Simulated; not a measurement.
# Carriers in In5Ga3As8 (alloy, x = 0.375, one random ordering in a cell of 16 atoms, cell built by hand)

Aim: where do the bands of In5Ga3As8 (alloy, x = 0.375, one random ordering in a cell of 16 atoms, cell built by hand) have their extrema, how heavy are electrons and holes, and what Seebeck coefficient follows?

Program: an electronic-structure code. Level of theory: DFT r2SCAN, scalar-relativistic, plane waves, PAW; PAW set soft_1. Results are calculated unless marked as measured.

The structure was built from a prototype and need not be the compound's stable phase.

### 1. Set-up

It takes space group I-4m2 (No. 119, tetragonal). The conventional cell has a = 8.353 Å, b = 8.353 Å, c = 11.812 Å, α = 90.00°, β = 90.00°, γ = 90.00°. In has 4 As at 2.56 Å nearest. Nearest to Ga lie 4 As at 2.56 Å. Nearest to In lie 4 As at 2.56 Å. Nearest to As lie 1 Ga at 2.56 Å and 3 In at 2.56 Å. As has 2 Ga at 2.56 Å and 2 In at 2.56 Å nearest. Farther neighbours are not listed.

### 2. A first look on a coarse mesh

A cheap first run: it tells metal from semiconductor and sets the mesh and the occupations of what follows.

File input.yaml:

```yaml
crystal:
  lattice:
    - [-4.176261, 4.176261, 5.906125]
    - [4.176261, -4.176261, 5.906125]
    - [4.176261, 4.176261, -5.906125]
  atoms:
    - { symbol: In, position: [0.25, 0.75, 0.0] }
    - { symbol: Ga, position: [0.75, 0.75, 0.0] }
    - { symbol: In, position: [0.25, 0.75, 0.5] }
    - { symbol: In, position: [0.75, 0.75, 0.5] }
    - { symbol: In, position: [0.25, 0.25, 0.5] }
    - { symbol: Ga, position: [0.75, 0.25, 0.5] }
    - { symbol: Ga, position: [0.25, 0.25, 0.0] }
    - { symbol: In, position: [0.75, 0.25, 0.0] }
    - { symbol: As, position: [0.375, 0.625, 0.75] }
    - { symbol: As, position: [0.875, 0.625, 0.75] }
    - { symbol: As, position: [0.375, 0.625, 0.25] }
    - { symbol: As, position: [0.875, 0.625, 0.25] }
    - { symbol: As, position: [0.375, 0.125, 0.25] }
    - { symbol: As, position: [0.875, 0.125, 0.25] }
    - { symbol: As, position: [0.375, 0.125, 0.75] }
    - { symbol: As, position: [0.875, 0.125, 0.75] }
kpoints:
  mp_grid: { grid: [4, 4, 4] }
hamiltonian:
  xc: r2scan
  pseudopotentials: { kind: paw, paw: { folder: soft_1 } }
scf:
  occupations: { method: gaussian, width: 0.1 }
output:
  forces: true
  stress: true
  eigenvalues: true
```

Command:

```
$ dft run input.yaml --threads 4 --pin off --max-ram 10240MiB --backend cpu --events-out ev --progress --plain --runs-dir out
```

Numbers of over 12 decimals in the logs are rounded to 6 here.

The program printed:

```text
Engine: dft, x86_64-unknown-linux-gnu
Pseudopotentials: kind: paw
Pseudopotential: In, paw, valence charge 13, recommended cutoff 500 eV (meta_gga), soft_1/In.paw
Pseudopotential: Ga, paw, valence charge 13, recommended cutoff 500 eV (meta_gga), soft_1/Ga.paw
Pseudopotential: As, paw, valence charge 15, recommended cutoff 500 eV (meta_gga), soft_1/As.paw
Functional definition: r2SCAN
  parameter k0 = 0.174
  parameter k1 = 0.065
  parameter a1 = 4.9479
  exchange = r2scan_x(k0 = k0, k1 = k1, a1 = a1)
  correlation = r2scan_c
Crystal: 16 atoms, lattice volume = 412.039 Å³
Basis set: ecut = 500 eV, 10417 PW (Γ), exchange–correlation on 256×256×256 points (64 copies of the dense FFT grid, shifted against one another)
Bands: 135, of which v1, the nominal top of the filled ones, is band 112 counted from 1 (111 counted from 0)
Symmetry: 8 space group operations
Space group: I-4m2 (ITA 119), of the structure as read, at distance tolerance 7.4e-5 Å
k-points: 13 of 64 (time reversal used)
Non-local potential: In, projectors of the file, l = 0: 2, l = 1: 2, l = 2: 2, l = 3: 1
Non-local potential: Ga, projectors of the file, l = 0: 2, l = 1: 2, l = 2: 3, l = 3: 1
Non-local potential: As, projectors of the file, l = 0: 2, l = 1: 2, l = 2: 3, l = 3: 1
PAW form: soft (Blöchl's): semilocal exchange-correlation on the pseudo side does not see the compensation charge
PAW frozen core: In, regenerated for the run's functional (the file was generated under x = pbe(κ = 0.804, μ = 0.219515), c = pbe(β = 0.066725))
PAW frozen core: Ga, regenerated for the run's functional (the file was generated under x = pbe(κ = 0.804, μ = 0.219515), c = pbe(β = 0.066725))
PAW frozen core: As, regenerated for the run's functional (the file was generated under x = pbe(κ = 0.804, μ = 0.219515), c = pbe(β = 0.066725))
PAW one-centre angular grid: In, 590 points (default); XC on 160 Gauss nodes
PAW one-centre angular grid: Ga, 590 points (default); XC on 160 Gauss nodes
PAW one-centre angular grid: As, 590 points (default); XC on 160 Gauss nodes
Initial density: superposition of atomic densities (chi_scale 0.1, normalization cell, long waves kept (reshape's long-wave potential 0.01 eV rms))
Initial wavefunctions: pseudopotential atomic-orbital guess
Functional: x = r2scan, c = r2scan; τ floored in thin density (d = 2e-4 eV/Å³)
iter 1 solved again at ethr=1.78e-3 eV; its pass at ethr=3.10e-3 eV (dr2=3.99e0 eV) is discarded
SCF iter   1: F=—  HF=-78352.452847 eV  |F-HF|=—  |Δ(HF+E_count)|=         —  Δρ=3.85e-2  dr2=3.98e0  dr2_τ=8.92e-2  ethr=1.78e-3  ⟨swp⟩=1.2  Hψ=8858  notcnv=0
preconditioner: auto → Resta (q_TF=auto, 2.465 Å⁻¹)  ε∞=3.1  [insulator: Δε(μ)=0.252 eV  Ē_g=14.996 eV  σ=0.100 eV  W_gap=0.92  n_scr=112 (ndim 8)  ℏωp=22.0 eV  f_vac=0.005  D(μ)=0.12/eV (n_scr^D=0)  ε∞_Penn≈3.1]
SCF iter   2: F=—  HF=-78352.518711 eV  |F-HF|=—  |Δ(HF+E_count)|=   6.59e-2  Δρ=2.17e-2  dr2=1.38e0  dr2_τ=8.27e-3  ethr=1.78e-3  ⟨swp⟩=2.8  Hψ=2078  notcnv=0
SCF iter   3: F=—  HF=-78352.566958 eV  |F-HF|=—  |Δ(HF+E_count)|=   4.82e-2  Δρ=3.19e-3  dr2=5.15e-2  dr2_τ=9.20e-4  ethr=6.17e-4  ⟨swp⟩=4.2  Hψ=3612  notcnv=0
SCF iter   4: F=—  HF=-78352.528942 eV  |F-HF|=—  |Δ(HF+E_count)|=   3.80e-2  Δρ=1.82e-3  dr2=1.20e-2  dr2_τ=1.13e-4  ethr=2.30e-5  ⟨swp⟩=2.0  Hψ=3491  notcnv=0  defer=7
SCF iter   5: F=—  HF=-78352.534000 eV  |F-HF|=—  |Δ(HF+E_count)|=   5.06e-3  Δρ=4.96e-4  dr2=1.13e-3  dr2_τ=2.41e-5  ethr=5.34e-6  ⟨swp⟩=2.0  Hψ=2933  notcnv=0  defer=7
SCF iter   6: F=—  HF=-78352.532647 eV  |F-HF|=—  |Δ(HF+E_count)|=   1.35e-3  Δρ=1.52e-4  dr2=8.51e-5  dr2_τ=3.18e-6  ethr=5.06e-7  ⟨swp⟩=2.0  Hψ=3193  notcnv=0  defer=7
SCF iter   7: F=—  HF=-78352.532500 eV  |F-HF|=—  |Δ(HF+E_count)|=   1.47e-4  Δρ=5.96e-5  dr2=1.22e-5  dr2_τ=1.90e-7  ethr=3.80e-8  ⟨swp⟩=2.0  Hψ=2933  notcnv=0  defer=7
SCF iter   8: F=—  HF=-78352.532511 eV  |F-HF|=—  |Δ(HF+E_count)|=   1.14e-5  Δρ=1.60e-5  dr2=9.17e-7  dr2_τ=1.67e-8  ethr=5.43e-9  ⟨swp⟩=2.0  Hψ=2933  notcnv=0  defer=7
SCF iter   9: F=—  HF=-78352.532511 eV  |F-HF|=—  |Δ(HF+E_count)|=   4.53e-8  Δρ=3.87e-6  dr2=8.93e-8  dr2_τ=2.57e-9  ethr=4.46e-11  ⟨swp⟩=5.2  Hψ=8102  notcnv=0
SCF iter  10: F=-78352.532511 eV  HF=-78352.532511 eV  |F-HF|=3.04e-9  |Δ(HF+E_count)|=   6.69e-8  Δρ=1.63e-6  dr2=1.36e-8  dr2_τ=3.06e-10  ethr=3.99e-11  ⟨swp⟩=4.2  Hψ=6230  notcnv=0
SCF 1 converged in 10 iterations: F = -78352.532511 eV  dr2 = 1.36e-8
  greatest PAW one-centre occupation: 0.999 electrons in one spin orbital (limit 2), on the As atom at site 9 (counted from 0), in its partial waves of l = 2
SCF converged after 10 iterations
Free energy (F): -78352.532511 eV
Harris-Foulkes:  -78352.532511 eV  (|F-HF|=3.04e-9)
Internal energy: -78352.532308 eV  (E = F + TS)
E sigma→0 (E₀):  -78352.532409 eV
Entropy (-TS):   -0.000203 eV (-0.013 meV/atom)
Fermi energy:    7.713218 eV
--- Per-component energies (eV) ---
  E_band       = -2696.530190
  E_kinetic    = 2212.740391
  E_local      = -28466.324289  (includes V_loc(G=0)·N_el)
  E_nonlocal   = -1781.977703
  E_hartree    = 15116.664876
  E_xc         = -1359.702162
  E_vxc        = -1273.466112  (∫ρ·V_xc dr)
  E_paw        = -43398.059065  (= ΣΔE_a)
  E_vpaw       = -3695.530594  (= ΣTr[D̂ρ^β])
  E_aug_tail   = -0.000169  (compensation charges beyond the density's cutoff)
  E_vtau       = 74.698094  (kinetic-family band-sum trace: ∫τ·v_τ [+ j·A + Jᵃ·Aᵃ] dr)
  E_ewald      = -20667.083584
  E_core_change = -8.790602  (= ΣΔE_core)
  E_smearing   = -0.000203  (= −TS)
  E_closure    = 0.000000  (closes the sum)
  Σ components = -78352.532511   (vs F -78352.532511, Δ=0.00e0)
--- Forces (eV/Å), atoms counted from 1 ---
  atom   1  In    -0.06059694     0.06059694     0.00000000
  atom   2  Ga     0.00000000    -0.00000000    -0.07850849
  atom   3  In     0.00000000     0.00000000     0.00000000
  atom   4  In    -0.06059694    -0.06059694     0.00000000
  atom   5  In     0.06059694     0.06059694     0.00000000
  atom   6  Ga     0.00000000     0.00000000     0.00000000
  atom   7  Ga    -0.00000000    -0.00000000     0.07850849
  atom   8  In     0.06059694    -0.06059694     0.00000000
  atom   9  As    -0.00000000     0.97077289     0.68594752
  atom  10  As    -0.00044577    -0.00000000    -1.37728129
  atom  11  As    -0.97077289    -0.00000000    -0.68594752
  atom  12  As    -0.00000000    -0.97077289     0.68594752
  atom  13  As    -0.00000000     0.00044577     1.37728129
  atom  14  As     0.00044577    -0.00000000    -1.37728129
  atom  15  As     0.97077289    -0.00000000    -0.68594752
  atom  16  As    -0.00000000    -0.00044577     1.37728129
  max |Σ_I F_I| component: 2.15e-16 eV/Å
--- Stress (GPa, compression-positive) ---
        2.035328       0.000000       0.000000
        0.000000       2.035328       0.000000
        0.000000       0.000000       1.978980
  P = ⅓ Tr σ = 2.0165 GPa (20.165 kbar)
--- Band table (eV; the first three rows and the last of 13) ---
  k-point 0: bands = [... 108 lower, 6.5317, 7.5329, 7.5354, 7.5354, 7.8627, 8.3075, 8.6817, 9.1643, ... 19 higher]
  k-point 1: bands = [... 108 lower, 6.4154, 6.4607, 6.9486, 6.9499, 9.3568, 9.3821, 9.5174, 9.8656, ... 19 higher]
  k-point 2: bands = [... 108 lower, 6.3710, 6.3764, 6.4058, 6.4162, 9.9057, 9.9275, 10.1558, 10.4400, ... 19 higher]
  k-point 12: bands = [... 108 lower, 6.3440, 6.3440, 6.4395, 6.4449, 9.7572, 10.0000, 10.1288, 10.3754, ... 19 higher]
```

Run time: 2.8 min. Hardware: 4 threads of Intel Xeon at 2.50GHz (Skylake/Cascade Lake), shared host; peak memory 2.6 GiB.

The column dr2 measures how far the density is from self-consistency, as an energy; F and HF (Harris–Foulkes) agree once it is small.

This step gave:

```yaml
free_energy: -78352.5325 eV
energy_at_zero_smearing: -78352.5324 eV
pressure: 2.017 GPa
energy_per_atom: -4897.0333 eV
volume_per_atom: 25.75 Å³/atom
vbm_k: 0, 0, 0
cbm_k: 0, 0, 0
gap_on_the_ground_state_mesh: 0.3273 eV
direct_gap_on_the_ground_state_mesh: 0.3273 eV
```

Force by atom:

| atom | x (eV/Å) | y (eV/Å) | z (eV/Å) | size |
| --- | --- | --- | --- | --- |
| In1 | -0.06 | 0.06 | 0.00 | 0.09 |
| Ga2 | 0.00 | 0.00 | -0.08 | 0.08 |
| In3 | 0.00 | 0.00 | 0.00 | 0.00 |
| In4 | -0.06 | -0.06 | 0.00 | 0.09 |
| In5 | 0.06 | 0.06 | 0.00 | 0.09 |
| Ga6 | 0.00 | 0.00 | 0.00 | 0.00 |
| Ga7 | 0.00 | 0.00 | 0.08 | 0.08 |
| In8 | 0.06 | -0.06 | 0.00 | 0.09 |
| As9 | 0.00 | 0.97 | 0.69 | 1.19 |
| As10 | 0.00 | 0.00 | -1.38 | 1.38 |
| As11 | -0.97 | 0.00 | -0.69 | 1.19 |
| As12 | 0.00 | -0.97 | 0.69 | 1.19 |
| As13 | 0.00 | 0.00 | 1.38 | 1.38 |
| As14 | 0.00 | 0.00 | -1.38 | 1.38 |
| As15 | 0.97 | 0.00 | -0.69 | 1.19 |
| As16 | 0.00 | 0.00 | 1.38 | 1.38 |

The cell starts compressed (2.0 GPa), and the mesh shows a gap of 0.33 eV.

### 3. Rough relaxation

The start is far from rest, so a rough relaxation on the coarse mesh comes first.

Edit input.yaml of step 2 so:

```diff
@@ -33 +33,6 @@
   eigenvalues: true
+relax:
+  adjacent_minimum: "off"
+  f_tol: 0.05
+  max_steps: 80
+  cell: { stress_tol: 0.5 }
```

The program printed:

```text
[...]
Crystal: 16 atoms, lattice volume = 412.039 Å³
Basis set: ecut = 500 eV, 10417 PW (Γ), exchange–correlation on 256×256×256 points (64 copies of the dense FFT grid, shifted against one another)
Bands: 135, of which v1, the nominal top of the filled ones, is band 112 counted from 1 (111 counted from 0)
Symmetry: 8 space group operations
[...]
k-points: 13 of 64 (time reversal used)
[...]
SCF iter  10: F=-78352.532511 eV  HF=-78352.532511 eV  |F-HF|=3.09e-9  |Δ(HF+E_count)|=   6.70e-8  Δρ=1.63e-6  dr2=1.36e-8  dr2_τ=3.06e-10  ethr=3.99e-11  ⟨swp⟩=4.2  Hψ=6230  notcnv=0
SCF 1 converged in 10 iterations: F = -78352.532511 eV  dr2 = 1.36e-8
[...]
relax step   1: F+E_penalty+E_count = -78352.53251091 eV  Δ(F+E_penalty+E_count) = +0.000e0 eV  max|allowed force component| = 1.377e0 eV/Å  Δτ_max = 0.0000 Å  P = +2.017 GPa  Ω = 412.039 Å³  (10 SCF iters, dr2 threshold 1.00e-7 eV, accepted)
Crystal: 16 atoms, lattice volume = 429.623 Å³
Basis set: ecut = 500 eV, 10969 PW (Γ), exchange–correlation on 256×256×256 points (64 copies of the dense FFT grid, shifted against one another)
[...]
SCF iter   8: F=-78352.907228 eV  HF=-78352.907228 eV  |F-HF|=9.50e-8  |Δ(HF+E_count)|=   1.23e-6  Δρ=1.17e-5  dr2=4.60e-7  dr2_τ=8.02e-9  ethr=7.14e-10  ⟨swp⟩=7.3  Hψ=7955  notcnv=0
SCF 2 converged in 8 iterations: F = -78352.907228 eV  dr2 = 4.60e-7
[...]
relax step   2: F+E_penalty+E_count = -78352.90722752 eV  Δ(F+E_penalty+E_count) = -3.747e-1 eV  max|allowed force component| = 8.183e-1 eV/Å  Δτ_max = 0.1906 Å  P = -1.351 GPa  Ω = 429.623 Å³  energy of the carried Pulay correction = -2.147e-3 eV  (8 SCF iters, dr2 threshold 1.60e-6 eV, accepted)
Crystal: 16 atoms, lattice volume = 422.596 Å³
Basis set: ecut = 500 eV, 10777 PW (Γ), exchange–correlation on 256×256×256 points (64 copies of the dense FFT grid, shifted against one another)
[...]
SCF iter   7: F=-78353.152261 eV  HF=-78353.152260 eV  |F-HF|=2.60e-7  |Δ(HF+E_count)|=   5.44e-7  Δρ=1.13e-5  dr2=7.61e-7  dr2_τ=8.48e-9  ethr=7.14e-10  ⟨swp⟩=6.8  Hψ=7679  notcnv=0
SCF 3 converged in 7 iterations: F = -78353.152261 eV  dr2 = 7.61e-7
relax step   3: F+E_penalty+E_count = -78353.15226052 eV  Δ(F+E_penalty+E_count) = -2.450e-1 eV  max|allowed force component| = 5.122e-2 eV/Å  Δτ_max = 0.0759 Å  P = -0.354 GPa  Ω = 422.596 Å³  energy of the carried Pulay correction = -1.300e-3 eV  (7 SCF iters, dr2 threshold 1.60e-6 eV, accepted)
[...]
relax step   4: F+E_penalty+E_count = -78353.15723552 eV  Δ(F+E_penalty+E_count) = -4.975e-3 eV  max|allowed force component| = 3.469e-2 eV/Å  Δτ_max = 0.0083 Å  P = -0.030 GPa  Ω = 420.322 Å³  energy of the carried Pulay correction = -1.022e-3 eV  (6 SCF iters, dr2 threshold 1.64e-7 eV, accepted)
[...]
SCF iter   4: F=-78353.158313 eV  HF=-78353.158313 eV  |F-HF|=3.50e-8  |Δ(HF+E_count)|=   5.56e-6  Δρ=1.61e-6  dr2=7.21e-9  dr2_τ=5.55e-10  ethr=7.14e-12  ⟨swp⟩=7.9  Hψ=8116  notcnv=0
SCF 5 converged in 4 iterations: F = -78353.158313 eV  dr2 = 7.21e-9
[...]
relax step   5: F+E_penalty+E_count = -78353.15831283 eV  Δ(F+E_penalty+E_count) = -1.077e-3 eV  max|allowed force component| = 3.463e-2 eV/Å  Δτ_max = 0.0000 Å  P = -0.027 GPa  Ω = 420.322 Å³  stress off target by 6.14e-2 GPa  SCF on the basis re-selected at this cell (its energy is not comparable with the rows above)  (4 SCF iters)
basis re-selected at this cell: Δ(F+E_penalty+E_count) = -1.077e-3 eV, ΔP = +0.002 GPa vs the last step (what re-selecting the basis moved, of the pressure what is left beyond the Pulay correction that the steps carried, after the strain that the cell walked since its last selection, with what the two solves' SCF thresholds leave and, on support functions, any second-order correction that the steps lacked; it is no m [...]
SCF converged after 4 iterations
Free energy (F): -78353.158313 eV
[...]
Internal energy: -78353.157136 eV  (E = F + TS)
E sigma→0 (E₀):  -78353.157724 eV
Entropy (-TS):   -0.001177 eV (-0.074 meV/atom)
Fermi energy:    7.393477 eV
[...]
--- Forces (eV/Å), atoms counted from 1 ---
  atom   1  In    -0.00143079     0.00143079     0.00000000
  atom   2  Ga     0.00000000     0.00000000    -0.03463451
  atom   3  In    -0.00000000     0.00000000     0.00000000
  atom   4  In    -0.00143079    -0.00143079     0.00000000
  atom   5  In     0.00143079     0.00143079     0.00000000
  atom   6  Ga    -0.00000000    -0.00000000     0.00000000
  atom   7  Ga     0.00000000     0.00000000     0.03463451
  atom   8  In     0.00143079    -0.00143079     0.00000000
  atom   9  As     0.00000000     0.01374864     0.02141916
  atom  10  As    -0.00051165     0.00000000    -0.00530713
  atom  11  As    -0.01374864    -0.00000000    -0.02141916
  atom  12  As     0.00000000    -0.01374864     0.02141916
  atom  13  As     0.00000000     0.00051165     0.00530713
  atom  14  As     0.00051165     0.00000000    -0.00530713
  atom  15  As     0.01374864     0.00000000    -0.02141916
  atom  16  As     0.00000000    -0.00051165     0.00530713
  max |Σ_I F_I| component: 3.34e-16 eV/Å
--- Stress (GPa, compression-positive) ---
       -0.010449       0.000000       0.000000
        0.000000      -0.010449       0.000000
        0.000000       0.000000      -0.061393
  P = ⅓ Tr σ = -0.0274 GPa (-0.274 kbar)
--- Band table (eV; the first three rows and the last of 13) ---
  k-point 0: bands = [... 108 lower, 6.5048, 7.2045, 7.2917, 7.2917, 7.4655, 8.1800, 8.4825, 8.6902, ... 19 higher]
  k-point 1: bands = [... 108 lower, 6.1916, 6.3708, 6.7256, 6.7587, 9.1209, 9.2045, 9.2250, 9.5770, ... 19 higher]
  k-point 2: bands = [... 108 lower, 6.0148, 6.1372, 6.1684, 6.4346, 9.6710, 9.6843, 10.0391, 10.0400, ... 19 higher]
  k-point 12: bands = [... 108 lower, 6.0270, 6.0270, 6.3157, 6.4841, 9.4454, 9.5346, 9.9583, 9.9804, ... 19 higher]
--- Relaxed structure (4 steps of the walk, 4 accepted, 1 SCFs on fresh bases) ---
  F+E_penalty+E_count = -78353.15831283 eV   max|allowed force component| = 3.463e-2 eV/Å   (the final SCF, on the basis selected at the relaxed cell)
  cell:  # Å, volume = 420.3216 Å³
    - [-4.196532, 4.196532, 5.966789]
    - [4.196532, -4.196532, 5.966789]
    - [4.196532, 4.196532, -5.966789]
  atoms:
    - { symbol: In, position: [0.249690, 0.750310, 0.0] }
    - { symbol: Ga, position: [0.750270, 0.750270, 3.854828466886609e-19] }
    - { symbol: In, position: [0.250000, 0.75, 0.5] }
    - { symbol: In, position: [0.750310, 0.750310, 0.500620] }
    - { symbol: In, position: [0.249690, 0.249690, 0.499380] }
    - { symbol: Ga, position: [0.75, 0.250000, 0.5] }
    - { symbol: Ga, position: [0.249730, 0.249730, 3.2280477043124233e-19] }
    - { symbol: In, position: [0.750310, 0.249690, 0.0] }
    - { symbol: As, position: [0.390729, 0.630197, 0.760532] }
    - { symbol: As, position: [0.865331, 0.615361, 0.750030] }
    - { symbol: As, position: [0.369803, 0.609271, 0.239468] }
    - { symbol: As, position: [0.869665, 0.630197, 0.239468] }
    - { symbol: As, position: [0.384639, 0.134669, 0.249970] }
    - { symbol: As, position: [0.865331, 0.115300, 0.249970] }
    - { symbol: As, position: [0.369803, 0.130335, 0.760532] }
    - { symbol: As, position: [0.884700, 0.134669, 0.750030] }
```

Wall time 12 min (4 threads); peak memory 2.7 GiB.

The steps of the relaxation:

| step | energy less that of the first step (eV) | largest force component (eV/Å) | pressure (GPa) | volume (Å³) |
| --- | --- | --- | --- | --- |
| 1 | 0.0000 | 1.3773 | 2.02 | 412.04 |
| 2 | -0.3747 | 0.8183 | -1.35 | 429.62 |
| 3 | -0.6197 | 0.0512 | -0.35 | 422.60 |
| 4 | -0.6247 | 0.0347 | -0.03 | 420.32 |
| 5* | -0.6258 | 0.0346 | -0.03 | 420.32 |

Relaxation steps marked * repeat the geometry before them on a plane-wave basis chosen anew for their cell, so energy and pressure can jump there.

The run keeps the 8 symmetry operations that it works with, so distortions that break them were not tested.

| conventional cell, symmetrised | before | after | change |
| --- | --- | --- | --- |
| a (Å) | 8.353 | 8.393 | +0.5 % |
| b (Å) | 8.353 | 8.393 | +0.5 % |
| c (Å) | 11.812 | 11.934 | +1.0 % |
| volume (Å³/atom) | 25.75 | 26.27 | +2.0 % |

The atoms that moved most (Å, as changes of fractional coordinates times the final cell):

| atom | dx | dy | dz | length |
| --- | --- | --- | --- | --- |
| As13 | 0.000 | 0.000 | 0.115 | 0.115 |
| As10 | 0.000 | 0.000 | -0.115 | 0.115 |
| As16 | 0.000 | 0.000 | 0.115 | 0.115 |
| As14 | 0.000 | 0.000 | -0.115 | 0.115 |
| As12 | 0.000 | -0.088 | 0.062 | 0.108 |
| As15 | 0.088 | 0.000 | -0.062 | 0.108 |
| As9 | 0.000 | 0.088 | 0.062 | 0.108 |
| As11 | -0.088 | 0.000 | -0.062 | 0.108 |

This step gave:

- free energy: -78353.1583 eV
- energy at zero smearing: -78353.1577 eV
- smearing term TS: 0.001177 eV
- pressure: -0.02743 GPa
- energy per atom: -4897.0724 eV
- volume per atom: 26.27 Å³/atom
- gap on the ground-state mesh: 0.1738 eV
- direct gap on the ground-state mesh: 0.1738 eV

The relaxation ends with a largest force component of 0.035 eV/Å and a pressure of -0.03 GPa.

(Part 1 of 3 ends here.)

[Launcher and loader lines and one remark on files are left out of these logs.]

[Logs are printed without paths, hosts, clocks, repeated set-up lines and the standing remarks that a program may print on its own settings, such as how far it seeks lower states.]

[Hosts, paths, dates, database ids (printed as entryN), source tags and the programs' standing remarks are cut or masked in the printed files.]
